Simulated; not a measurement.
**One crystal, many levels of theory: WSi2N4/WSi2N4 (MoSi2N4 type bilayer)**

Which level of theory is worth its cost for the gap of WSi2N4/WSi2N4 (MoSi2N4 type bilayer)?

Program: an electronic-structure code. Level of theory: density functionals, hybrids and G0W0, plane waves, PAW. Results are calculated unless marked as measured.

Most raw output is cut from this account.

### Step 1. The structure

The cell holds 14 atoms: 2 W, 8 N and 4 Si. Its edges and angles: a = 2.883 Å, b = 2.883 Å, c = 56.600 Å, α = 90.0°, β = 90.0°, γ = 120.0°. It derives from N4Si2W1. Regions: layer 1 (WSi2N4), 7 atoms (1 W, 4 N and 2 Si); layer 2 (WSi2N4), 7 atoms (1 W, 4 N and 2 Si). Vacuum lies along c.

As a file:

```xyz
14
Lattice="2.8834 0.0000 0.0000 -1.4417 2.4971 0.0000 0.0000 0.0000 56.6000" Properties=species:S:1:pos:R:3
W     0.0000    0.0000   23.4350
N     0.0000    1.6647   24.6763
N     0.0000    1.6647   22.1925
Si    0.0000    1.6647   26.4097
Si    0.0000    1.6647   20.4574
N     1.4417    0.8324   26.9090
N     1.4417    0.8324   19.9498
W     1.4417    0.8324   33.1650
N     0.0000    0.0000   34.4075
N     0.0000    0.0000   31.9238
Si    0.0000    0.0000   36.1426
Si    0.0000    0.0000   30.1906
N     0.0000    1.6647   36.6502
N     0.0000    1.6647   29.6892
```

The structure was relaxed with PBEsol-D3(BJ). At the settings of the band run the largest force is still 0.09 eV/Å. The runs that relaxed it are not among those shown. Spin-orbit coupling is left out unless a step names it. The Coulomb interaction is cut off across the vacuum.

### Step 2. PBEsol on the 9×9×1 mesh

Levels along a band path, at the cheap level, show where the edges lie and whether the meshes to come will hold them.

This step: DFT, PBEsol, plane waves, PAW; PAW set soft_1.

The input, input.yaml:

```yaml
crystal:
  lattice:
    - [2.8834230409, 0.0, 0.0]
    - [-1.4417115205, 2.4971176033, 0.0]
    - [0.0, 0.0, 56.6]
  atoms:
    - { symbol: W, position: [0.0, 0.0, 0.4140451112] }
    - { symbol: "N", position: [0.3333333333, 0.6666666667, 0.435976302] }
    - { symbol: "N", position: [0.3333333333, 0.6666666667, 0.3920936218] }
    - { symbol: Si, position: [0.3333333333, 0.6666666667, 0.4666023862] }
    - { symbol: Si, position: [0.3333333333, 0.6666666667, 0.3614386527] }
    - { symbol: "N", position: [0.6666666667, 0.3333333333, 0.4754239278] }
    - { symbol: "N", position: [0.6666666667, 0.3333333333, 0.3524704008] }
    - { symbol: W, position: [0.6666666667, 0.3333333333, 0.5859537125] }
    - { symbol: "N", position: [0.0, 0.0, 0.6079062639] }
    - { symbol: "N", position: [0.0, 0.0, 0.5640249847] }
    - { symbol: Si, position: [0.0, 0.0, 0.6385613066] }
    - { symbol: Si, position: [0.0, 0.0, 0.5334027474] }
    - { symbol: "N", position: [0.3333333333, 0.6666666667, 0.6475295992] }
    - { symbol: "N", position: [0.3333333333, 0.6666666667, 0.5245443974] }
  periodic: [true, true, false]
kpoints:
  mp_grid: { grid: [9, 9, 1] }
  band_path:
    path:
      - [0, 0, 0]
      - [0.5, 0, 0]
      - [0.3333333333333, 0.3333333333333, 0]
      - [0, 0, 0]
    npoints: 10
hamiltonian:
  xc: pbesol
  pseudopotentials: { kind: paw, paw: { folder: soft_1 }, xc_functional: pbe }
scf:
  occupations: { method: fermi_dirac, width: 0.02 }
  n_extra_bands: 8
output:
  eigenvalues: true
  forces: true
  stress: true
  write_density: true
  write_potential: true
  elf: true
  volumetric_format: npy
```

Launch:

```console
> dft run input.yaml --threads 3 --pin off --max-ram 92160MiB --backend cuda --events-out ev --progress --plain --runs-dir out --devices 1 --max-vram 13GiB
```

Wall time 13 s (1 × NVIDIA H100 80GB HBM3 (shared by 6 runs) with 3 threads of AMD EPYC 7R13 (Zen 3), shared host); peak memory 1.1 GiB.

Numbers from this step:

```yaml
filled_bands: 42
gap: 1.834 eV
valence_top_at: Γ
conduction_bottom_at: K
least_direct_gap: 2.219 eV
cell_height: 56.6 Å
thickness_between_outer_atoms: 16.70 Å
ionisation_potential_top_face: 4.927 eV
electron_affinity_top_face: 3.093 eV
```

The gap is indirect, with the least direct gap 0.38 eV higher.

### Step 3. PBEsol+SOC on the 9×9×1 mesh

Spin-orbit coupling can split or shift the edges; a non-collinear run measures by how much.

This step: DFT, PBEsol with spin-orbit coupling, plane waves, PAW; PAW set soft_1.

input.yaml, as its differences from that of step 2:

```diff
@@ -24,14 +24,13 @@
   band_path:
-    path:
-      - [0, 0, 0]
-      - [0.5, 0, 0]
-      - [0.3333333333333, 0.3333333333333, 0]
-      - [0, 0, 0]
-    npoints: 10
+    path: [[0.0, 0.0, 0.0], [0.5, 0.0, 0.0], [0.3333333333, 0.3333333333, 0.0]]
+    npoints: 1
 hamiltonian:
   xc: pbesol
-  pseudopotentials: { kind: paw, paw: { folder: soft_1 }, xc_functional: pbe }
+  pseudopotentials: { kind: paw_fr, paw: { folder: soft_1 }, xc_functional: pbe }
 scf:
-  occupations: { method: fermi_dirac, width: 0.02 }
-  n_extra_bands: 8
+  occupations: { method: fixed }
+  n_extra_bands: 16
+magnetization:
+  noncollinear: true
+  spin_orbit: true
 output:
```

Run time: 11 s. Hardware: 1 × NVIDIA H100 80GB HBM3 (shared by 6 runs) with 3 threads; peak memory 1.4 GiB; 22 s of CPU time.

Numbers from this step:

* gap: 1.820 eV
* valence top at: Γ
* conduction bottom at: K
* least direct gap: 1.999 eV
* cell height: 56.6 Å
* thickness between outer atoms: 16.70 Å
* ionisation potential (top face): 4.927 eV
* electron affinity (top face): 3.107 eV

The gap stands −0.01 eV against PBEsol.

### Step 4. HSE06 on the 9×9×1 mesh

The screened hybrid is the usual rung above semilocal functionals: a quarter of exact exchange, cut off beyond a few ångström.

This step: DFT, HSE06, plane waves, PAW; PAW set soft_1.

input.yaml, as its differences from that of step 3:

```diff
@@ -27,14 +27,9 @@
 hamiltonian:
-  xc: pbesol
-  pseudopotentials: { kind: paw_fr, paw: { folder: soft_1 }, xc_functional: pbe }
+  xc: hse06
+  pseudopotentials: { kind: paw, paw: { folder: soft_1 } }
 scf:
   occupations: { method: fixed }
-  n_extra_bands: 16
-magnetization:
-  noncollinear: true
-  spin_orbit: true
+  n_extra_bands: 8
 output:
   eigenvalues: true
-  forces: true
-  stress: true
   write_density: true
```

The job ended after 1.8 min (1 × NVIDIA H100 80GB HBM3 (shared by 6 runs) with 3 threads; peak memory 2.6 GiB; 2.7 min of CPU time).

Numbers from this step:

| Item | Value |
| --- | --- |
| gap | 2.443 eV |
| valence top at | Γ |
| conduction bottom at | K |
| least direct gap | 2.822 eV |
| ionisation potential (top face) | 5.360 eV |
| electron affinity (top face) | 2.917 eV |

The gap stands +0.61 eV against PBEsol.

### Step 5. G0W0@PBEsol, 9×9×1 mesh, 601 empty bands, screening to 75 eV, PAW set soft_1 files

G0W0 replaces the xc potential by the self-energy, built once from these orbitals. Only a window of levels is corrected, while the sums run over the empty bands that the input names. This step takes PAW set soft_1 files.

This step: G0W0 on PBEsol, plane waves, PAW; PAW set soft_1.

input.yaml, as its differences from that of step 4:

```diff
@@ -23,16 +23,13 @@
   mp_grid: { grid: [9, 9, 1] }
-  band_path:
-    path: [[0.0, 0.0, 0.0], [0.5, 0.0, 0.0], [0.3333333333, 0.3333333333, 0.0]]
-    npoints: 1
 hamiltonian:
-  xc: hse06
-  pseudopotentials: { kind: paw, paw: { folder: soft_1 } }
+  xc: pbesol
+  pseudopotentials: { kind: paw, paw: { folder: soft_1 }, xc_functional: pbe }
 scf:
   occupations: { method: fixed }
-  n_extra_bands: 8
-output:
-  eigenvalues: true
-  write_density: true
-  write_potential: true
-  elf: true
-  volumetric_format: npy
+  convergence: { dr2_threshold: 1.0e-10 }
+gw:
+  n_empty_bands: 601
+  ecut_chi: 75.0
+  qp_bands: [v4, c4]
+  qp_kpoints: band_edges
+  screening: { model: contour_deformation }
```

Run time: 3.8 min. Hardware: 1 × NVIDIA H100 80GB HBM3 (shared by 6 runs) with 3 threads; peak memory 3.2 GiB; 6.5 min of CPU time.

This step gave:

| Quantity | Value |
| --- | --- |
| bands summed | 643 |
| plane waves in the screening matrix | 559 |
| G0W0 gap on the mesh | 2.653 eV |
| k of the valence top | 0, 0, 0 |
| k of the conduction bottom | 0.3333, 0.3333, 0 |
| starting gap on the mesh | 1.834 eV |
| least direct G0W0 gap on the computed points | 3.017 eV |

The gap on the mesh goes from 1.83 eV to 2.65 eV, a correction of +0.82 eV. Between the two edge states, bare exchange in place of the xc potential would open the gap by 5.24 eV, and correlation takes back 4.42 eV.

### Step 6. All levels together

Times are wall times on 1 × NVIDIA H100 80GB HBM3 (shared by 6 runs) with 3 threads of AMD EPYC 7R13 (Zen 3), shared host, good to a factor of about two. G0W0 rows are gaps on the mesh, lowered by the amount that the mesh misses the start's edges, a rough step that assumes the same correction there, and left as they are where G0W0 moved an edge. Each GW time includes its own self-consistent start, and the row with a band path holds that path's cost.

```
      level   mesh  empty bands, cutoff  gap (eV)  least direct gap (eV)     time
     PBEsol  9×9×1                    -      1.83                   2.22     13 s
 PBEsol+SOC  9×9×1                    -      1.82                   2.00     11 s
      HSE06  9×9×1                    -      2.44                   2.82  1.8 min
G0W0@PBEsol  9×9×1           601, 75 eV      2.65                      -  3.8 min
```

### Step 7. What came out

```yaml
pbesol: 1.83 eV
pbesol_soc: 1.82 eV
hse06: 2.44 eV
g0w0_pbesol: 2.65 eV (643 bands)
how_g0w0_is_read: gap on the mesh, lowered by the amount that the mesh misses the start's edges, a rough step that assumes the same correction there
known_limits: not at the basis limit; coarse mesh for a sheet; no spin-orbit coupling
```

The lowest rung within 0.25 eV of G0W0@PBEsol is HSE06 (2.44 eV). Of the functionals, HSE06 lies nearest G0W0@PBEsol (−0.21 eV), at 0.46 times its time. Spin-orbit coupling changes the PBEsol gap by −0.01 eV; only rows marked SOC hold it. Bands and cutoff are finite, so the gap is not at the basis limit. The miss can reach some tenths of an eV and take either sign; the mesh is an error of its own. The mesh in the plane is coarse for a sheet; gap and any exciton binding can still move on denser ones.

[Paths, hosts, dates, memory and timing lines, banners, echoed tables and standing remarks are left out of the program output.]

[Logs are printed without paths, hosts, clocks, repeated set-up lines and the standing remarks that a program may print on its own settings, such as how far it seeks lower states.]

[Runs of the session that timed out or met a known fault of the program may be left out.]

[Cells called generated may have been cut or substituted from an entry of the Crystallography Open Database or the Materials Project.]

[Hosts, paths, dates, database ids (printed as entryN), source tags and the programs' standing remarks are cut or masked in the printed files.]
